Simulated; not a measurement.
# SrZrO3 (model cell, started as cubic perovskite with Zr in the octahedra): from the cell to its phonons

Wanted: vibrations and spectra of SrZrO3 (model cell, started as cubic perovskite with Zr in the octahedra); the cell is already relaxed. After the zone centre comes a 4×4×4 q mesh on a 8×8×8 k mesh.

Main program and level: unnamed code; DFT PBEsol, scalar-relativistic, plane waves, PAW; PAW set soft_1.

The structure was built from a prototype and need not be the compound's stable phase.

## (1) Set-up

Symmetry: Pm-3m, No. 221, cubic system. The conventional cell has a = 4.130 Å, b = 4.130 Å, c = 4.130 Å, α = 90.00°, β = 90.00°, γ = 90.00°. Nearest to Sr lie 12 O at 2.92 Å. Nearest to Zr lie 6 O at 2.06 Å. O has 2 Zr at 2.06 Å and 4 Sr at 2.92 Å nearest. Farther neighbours and most contacts between anions are not listed.

Structure file:

```cif
data_structure
_symmetry_space_group_name_H-M 'P 1'
_symmetry_Int_Tables_number 1
_cell_length_a 4.1298
_cell_length_b 4.1298
_cell_length_c 4.1298
_cell_angle_alpha 90.000
_cell_angle_beta 90.000
_cell_angle_gamma 90.000
_cell_volume 70.44
loop_
_atom_site_label
_atom_site_type_symbol
_atom_site_fract_x
_atom_site_fract_y
_atom_site_fract_z
_atom_site_occupancy
Sr1 Sr 0.00000 0.00000 0.00000 1
Zr2 Zr 0.50000 0.50000 0.50000 1
O3 O 0.50000 0.50000 0.00000 1
O4 O 0.50000 0.00000 0.50000 1
O5 O 0.00000 0.50000 0.50000 1
```

## (2) Zone-centre response

The cell comes from relaxations at this level that are not shown. The zone centre comes first: it holds the modes that light can see, as far as symmetry allows. The response to a homogeneous field gives the Born charges and the dielectric tensor.

input.yaml

```yaml
crystal:
  lattice:
    - [4.1298466918, 0.0, 0.0]
    - [0.0, 4.1298466918, 0.0]
    - [0.0, 0.0, 4.1298466918]
  atoms:
    - { symbol: Sr, position: [0.0, 0.0, 0.0] }
    - { symbol: Zr, position: [0.5, 0.5, 0.5] }
    - { symbol: O, position: [0.5, 0.5, 0.0] }
    - { symbol: O, position: [0.5, 0.0, 0.5] }
    - { symbol: O, position: [0.0, 0.5, 0.5] }
kpoints:
  mp_grid: { grid: [8, 8, 8] }
hamiltonian:
  xc: pbesol
  pseudopotentials: { kind: paw, paw: { folder: soft_1 }, xc_functional: pbe }
scf:
  occupations: { method: fixed }
output:
  eigenvalues: true
phonons:
  method: dfpt
  dielectric: true
  rigid_motions: translations
```

The run is started by

```bash
dft run input.yaml --threads 4 --pin off --max-ram 16384MiB --backend cpu --events-out ev --progress --plain --runs-dir out
```

Numbers of over 12 decimals in the logs are rounded to 6 here.

The log of the run:

```text
Engine: dft, aarch64-unknown-linux-gnu
Pseudopotentials: kind: paw
Pseudopotential: Sr, paw, valence charge 10, recommended cutoff 420 eV (normal), soft_1/Sr.paw
Pseudopotential: Zr, paw, valence charge 12, recommended cutoff 420 eV (normal), soft_1/Zr.paw
Pseudopotential: O, paw, valence charge 6, recommended cutoff 420 eV (normal), soft_1/O.paw
Functional definition: PBEsol
  exchange = pbesol_x
  correlation = pbesol_c
Crystal: 5 atoms, lattice volume = 70.437 Å³
Basis set: ecut = 420 eV, 1357 PW (Γ), exchange–correlation on 60×60×60 points (8 copies of the dense FFT grid, shifted against one another)
Bands: 25, of which v1, the nominal top of the filled ones, is band 20 counted from 1 (19 counted from 0)
Symmetry: 48 space group operations
k-points: 170 of 512 (irreducible under 2 space group operations, time reversal used)
Non-local potential: Sr, projectors of the file, l = 0: 3, l = 1: 2, l = 2: 2
Non-local potential: Zr, projectors of the file, l = 0: 3, l = 1: 2, l = 2: 2, l = 3: 1
Non-local potential: O, projectors of the file, l = 0: 2, l = 1: 2, l = 2: 1
PAW form: soft (Blöchl's): semilocal exchange-correlation on the pseudo side does not see the compensation charge
PAW frozen core: Sr, regenerated for the run's functional, and the local potential with it (the file was generated under x = pbe(κ = 0.804, μ = 0.219515), c = pbe(β = 0.066725))
PAW frozen core: Zr, regenerated for the run's functional, and the local potential with it (the file was generated under x = pbe(κ = 0.804, μ = 0.219515), c = pbe(β = 0.066725))
PAW frozen core: O, regenerated for the run's functional, and the local potential with it (the file was generated under x = pbe(κ = 0.804, μ = 0.219515), c = pbe(β = 0.066725))
PAW one-centre angular grid: Sr, 110 points (default); XC on 64 Gauss nodes
PAW one-centre angular grid: Zr, 590 points (default); XC on 64 Gauss nodes
PAW one-centre angular grid: O, 110 points (default); XC on 64 Gauss nodes
Initial density: superposition of atomic densities (chi_scale 0.1, normalization cell, long waves kept (reshape's long-wave potential 0.00 eV rms))
Initial wavefunctions: pseudopotential atomic-orbital guess
Functional: x = pbesol(κ = 0.804, μ = 0.123457), c = pbesol(β = 0.046)
SCF iter   1: F=—  HF=-9312.569267 eV  |F-HF|=—  |Δ(HF+E_count)|=         —  Δρ=5.72e-2  dr2=1.54e0  ethr=3.10e-3  ⟨swp⟩=5.6  Hψ=19893  notcnv=0  defer=385
preconditioner: auto → Resta (q_TF=auto, 2.483 Å⁻¹)  ε∞=3.7  [insulator: Δε(μ)=2.670 eV  Ē_g=16.218 eV  n_scr=18 (ndim 8)  ℏωp=26.5 eV  f_vac=0.000  ε∞_Penn≈3.7]
SCF iter   2: F=—  HF=-9312.370781 eV  |F-HF|=—  |Δ(HF+E_count)|=   1.98e-1  Δρ=2.55e-2  dr2=4.20e-1  ethr=3.10e-3  ⟨swp⟩=3.1  Hψ=9049  notcnv=0  defer=422
SCF iter   3: F=—  HF=-9312.351374 eV  |F-HF|=—  |Δ(HF+E_count)|=   1.94e-2  Δρ=1.37e-2  dr2=8.96e-2  ethr=1.05e-3  ⟨swp⟩=2.5  Hψ=6958  notcnv=0  defer=447
SCF iter   4: F=—  HF=-9312.357303 eV  |F-HF|=—  |Δ(HF+E_count)|=   5.93e-3  Δρ=2.67e-3  dr2=3.31e-3  ethr=2.24e-4  ⟨swp⟩=2.7  Hψ=7779  notcnv=0  defer=473
SCF iter   5: F=—  HF=-9312.359464 eV  |F-HF|=—  |Δ(HF+E_count)|=   2.16e-3  Δρ=2.93e-4  dr2=5.12e-5  ethr=8.26e-6  ⟨swp⟩=2.6  Hψ=7789  notcnv=0  defer=492
SCF iter   6: F=—  HF=-9312.359522 eV  |F-HF|=—  |Δ(HF+E_count)|=   5.82e-5  Δρ=7.44e-5  dr2=5.65e-6  ethr=1.28e-7  ⟨swp⟩=2.2  Hψ=7324  notcnv=0  defer=462
SCF iter   7: F=—  HF=-9312.359527 eV  |F-HF|=—  |Δ(HF+E_count)|=   5.01e-6  Δρ=1.76e-5  dr2=2.64e-7  ethr=1.41e-8  ⟨swp⟩=2.2  Hψ=6488  notcnv=0  defer=428
SCF iter   8: F=—  HF=-9312.359530 eV  |F-HF|=—  |Δ(HF+E_count)|=   2.95e-6  Δρ=2.38e-6  dr2=2.87e-9  ethr=6.60e-10  ⟨swp⟩=2.2  Hψ=6923  notcnv=0  defer=346
SCF iter   9: F=—  HF=-9312.359530 eV  |F-HF|=—  |Δ(HF+E_count)|=   2.72e-9  Δρ=4.10e-7  dr2=1.04e-10  ethr=7.17e-12  ⟨swp⟩=2.3  Hψ=7657  notcnv=0  defer=346
SCF iter  10: F=-9312.359530 eV  HF=-9312.359530 eV  |F-HF|=0.00e0  |Δ(HF+E_count)|=  2.91e-11  Δρ=5.30e-8  dr2=1.21e-12  ethr=1.00e-12  ⟨swp⟩=15.7  Hψ=32640  notcnv=0
SCF 1 converged in 10 iterations: F = -9312.359530 eV  dr2 = 1.21e-12
  greatest PAW one-centre occupation: 0.997 electrons in one spin orbital (limit 2), on the Zr atom at site 1 (counted from 0), in its partial waves of l = 0
DFPT response loops at Γ: preconditioner auto → none (the input reference at scf.mixing.eps_inf says where Resta's filter doesn't serve); β = 0.50; Broyden in place of MSR1
SCF converged after 10 iterations
Free energy (F): -9312.359530 eV
Harris-Foulkes:  -9312.359530 eV  (|F-HF|=0.00e0)
Internal energy: -9312.359530 eV  (E = F + TS)
E sigma→0 (E₀):  -9312.359530 eV
Fermi energy:    9.033473 eV
--- Per-component energies (eV) ---
  E_band       = -169.887646
  E_kinetic    = 1056.531372
  E_local      = -2266.153359  (includes V_loc(G=0)·N_el)
  E_nonlocal   = 465.341636
  E_hartree    = 727.745159
  E_xc         = -542.580184
  E_vxc        = -613.924485  (∫ρ·V_xc dr)
  E_paw        = -6019.765130  (= ΣΔE_a)
  E_vpaw       = -267.175417  (= ΣTr[D̂ρ^β])
  E_aug_tail   = 0.002301  (compensation charges beyond the density's cutoff)
  E_ewald      = -2733.887259
  E_core_change = 0.405933  (= ΣΔE_core)
  E_smearing   = -0.000000  (= −TS)
  E_closure    = 0.000000  (closes the sum)
  Σ components = -9312.359530   (vs F -9312.359530, Δ=0.00e0)
--- Band table (eV; the first three rows and the last of 170) ---
  k-point 0: bands = [... 16 lower, 8.0039, 8.7720, 8.7720, 8.7720, 12.3463, 12.3463, 12.3463, 13.5476, ... 1 higher]
  k-point 1: bands = [... 16 lower, 7.8931, 8.2608, 8.7316, 8.7316, 12.4022, 12.7166, 12.7166, 13.8837, ... 1 higher]
  k-point 2: bands = [... 16 lower, 7.5184, 7.6487, 8.6749, 8.6749, 12.5489, 13.5882, 13.5882, 14.5580, ... 1 higher]
  k-point 169: bands = [... 16 lower, 5.5257, 9.0335, 9.0335, 9.0335, 15.1527, 15.1527, 15.1527, 16.4013, ... 1 higher]
--- Phonons (Γ-DFPT): 4 representative perturbations + reference, on 170 of 512 k-points (Σ response iterations 12) ---
  k mesh reduced under 2 symmetry operations, with k and −k counted as one. Each operation leaves every solved perturbation unchanged. A smaller set is not considered because the run solves the response to a homogeneous field
  ASR residual: 1.485e-4 → 0.000e0 eV/Å²; symmetrization residual: 4.089e-6 eV/Å²
  ASR residual per site (eV/Å²): 1.48e-4 8.99e-5 8.86e-6 8.86e-6 8.86e-6
  Γ frequencies (cm⁻¹): -85.23 -85.23 -85.23 0.00 0.00 0.00 88.16 88.16 88.16 191.57 191.57 191.57 565.36 565.36 565.36
  ε∞ (high-frequency dielectric tensor):
        4.631098    -0.000000     0.000000
        0.000000     4.631098     0.000000
        0.000000     0.000000     4.631098
  softest optical mode at Γ: -85.23 cm⁻¹; the repairs (sum rule, projections) moved no ω² at Γ by more than (1.23 cm⁻¹)²
  Born effective charges Z* (e; rows j = field, columns β = displacement):
    site 0:
         2.57739    0.00000    0.00000
        -0.00000    2.57739    0.00000
         0.00000    0.00000    2.57739
    site 1:
         6.00408    0.00000    0.00000
         0.00000    6.00408    0.00000
         0.00000    0.00000    6.00408
    site 2:
        -1.85832    0.00000    0.00000
        -0.00000   -1.85832    0.00000
         0.00000    0.00000   -4.86483
    site 3:
        -1.85832    0.00000    0.00000
        -0.00000   -4.86483    0.00000
         0.00000    0.00000   -1.85832
    site 4:
        -4.86483    0.00000    0.00000
         0.00000   -1.85832    0.00000
         0.00000    0.00000   -1.85832
  Z* charge neutrality: 3.613e-5 e pre-enforcement
  k-mesh period / interband length: 33.0 Å / 1.60 Å = 20.64 at k = (0.0000, 0.0000, 0.0000), direct gap 3.574 eV — 14 or more, which is no proof of convergence
  optical modes at Γ without the LO–TO term, one row a degenerate level:
      ω (cm⁻¹)  modes    IR ((D/Å)²/amu)
        -85.23      3            48.2361
         88.16      3             0.0000
        191.57      3            37.6666
        565.36      3            78.9571
  optical modes at Γ + LO–TO along q̂ = [1.0000, 0.0000, 0.0000]:
      ω (cm⁻¹)  modes    IR ((D/Å)²/amu)
        -85.23      2            32.1574
         88.16      3             0.0000
        115.78      1             0.3831
        191.57      2            25.1111
        343.23      1             6.5295
        565.36      2            52.6381
        759.71      1            48.0406
  optical modes at Γ + LO–TO along q̂ = [0.0000, 1.0000, 0.0000]:
      ω (cm⁻¹)  modes    IR ((D/Å)²/amu)
        -85.23      2            32.1574
         88.16      3             0.0000
        115.78      1             0.3831
        191.57      2            25.1111
        343.23      1             6.5295
        565.36      2            52.6381
        759.71      1            48.0406
  optical modes at Γ + LO–TO along q̂ = [0.0000, 0.0000, 1.0000]:
      ω (cm⁻¹)  modes    IR ((D/Å)²/amu)
        -85.23      2            32.1574
         88.16      3             0.0000
        115.78      1             0.3831
        191.57      2            25.1111
        343.23      1             6.5295
        565.36      2            52.6381
        759.71      1            48.0406
```

The job ended after 57 s (4 threads of Arm Neoverse V1, shared host; peak memory 1.3 GiB).

Reading the cycles: dr2 is the Hartree energy of the density residual (eV), the measure of convergence; HF is the Harris–Foulkes estimate of the energy, which meets the free energy F at convergence.

This step gave:

```yaml
gap_on_the_k_mesh: 3.313 eV
volume_per_atom: 14.09 Å³
sum_rule_residual_before_enforcement: 1.48e-4 eV/Å²
miss_of_the_charge_sum_rule: 3.61e-5 e
point_group: m-3m
highest_optical_mode_at_the_zone_centre_no_lo_to_term: 565.4 cm⁻¹
lowest_optical_zone_centre_mode: -85.23 cm⁻¹
mean_high_frequency_dielectric_constant: 4.631
largest_born_charge_third_of_the_trace: 6.004 e
top_of_the_zone_centre_spectrum_with_the_field: 759.7 cm⁻¹
```

Without the LO-TO term. Patterns of degenerate modes are one choice out of their space. The modes at Γ (shares of kinetic energy by element, %) (negative means imaginary):

```
mode  frequency (cm⁻¹)  symmetry  Sr %  Zr %  O %
   1             -85.2       T1u    44     2   55
   2             -85.2       T1u    44     2   55
   3             -85.2       T1u    44     2   55
   4               0.0  acoustic    39    40   21
   5               0.0  acoustic    39    40   21
   6               0.0  acoustic    39    40   21
   7              88.2       T2u     0     0  100
   8              88.2       T2u     0     0  100
   9              88.2       T2u     0     0  100
  10             191.6       T1u    18    55   28
  11             191.6       T1u    18    55   28
  12             191.6       T1u    18    55   28
  13             565.4       T1u     0     3   96
  14             565.4       T1u     0     3   96
  15             565.4       T1u     0     3   96
```

Displacements in mode 3 (-85.2 cm⁻¹), the largest set to 1:
```
Sr1  0.57 -0.10  0.21
Zr2 -0.11  0.02 -0.04
O3  -1.00  0.18 -0.17
O4  -1.00  0.08 -0.37
O5  -0.46  0.18 -0.37
```

Displacements in mode 8 (88.2 cm⁻¹), the largest set to 1:
```
Sr1  0.00  0.00  0.00
Zr2  0.00  0.00  0.00
O3   1.00  0.03  0.00
O4  -1.00  0.00 -0.41
O5   0.00 -0.03  0.41
```

Optical modes at the zone centre, without and with the macroscopic field of the longitudinal modes; each column is sorted by frequency, so a row need not hold one and the same mode. Modes with and without the field, by row:

```
rank among optical modes  no field (cm⁻¹)  q along (1, 0, 0) (cm⁻¹)
                       1            -85.2                     -85.2
                       2            -85.2                     -85.2
                       3            -85.2                      88.2
                       4             88.2                      88.2
                       5             88.2                      88.2
                       6             88.2                     115.8
                       7            191.6                     191.6
                       8            191.6                     191.6
                       9            191.6                     343.2
                      10            565.4                     565.4
                      11            565.4                     565.4
                      12            565.4                     759.7
```

Born charge (rows field, columns displacement) (e), principal values of the symmetric part by kind of site:

```csv
atom,atoms with these values,low,middle,high,mean
Sr1,1,2.58,2.58,2.58,2.58
Zr2,1,6.00,6.00,6.00,6.00
O3,3,-4.86,-1.86,-1.86,-2.86
```

In full for Zr2:

```
6.00 0.00 0.00
0.00 6.00 0.00
0.00 0.00 6.00
```

High-frequency dielectric tensor:

```
4.63 0.00 0.00
0.00 4.63 0.00
0.00 0.00 4.63
```

Transverse modes; imaginary modes are left out. Infrared lines, with heights relative to the strongest:

```csv
position (cm⁻¹),label,relative intensity
88,T2u,0.0
192,T1u,48
565,T1u,100
```

Before it was imposed, the acoustic sum rule was missed by 1.5e-4 eV/Å² and the charge sum rule by 3.6e-5 e. Small misses are needed for a sound result but don't prove that mesh and cutoff are converged. The lowest optical mode is imaginary, 85.2i cm⁻¹, so the energy falls along it.

(Part 1 of 2 ends here.)

[Logs are printed without paths, hosts, clocks, repeated set-up lines and the standing remarks that a program may print on its own settings, such as how far it seeks lower states.]

[Hosts, paths, dates, database ids (printed as entryN), source tags and the programs' standing remarks are cut or masked in the printed files.]
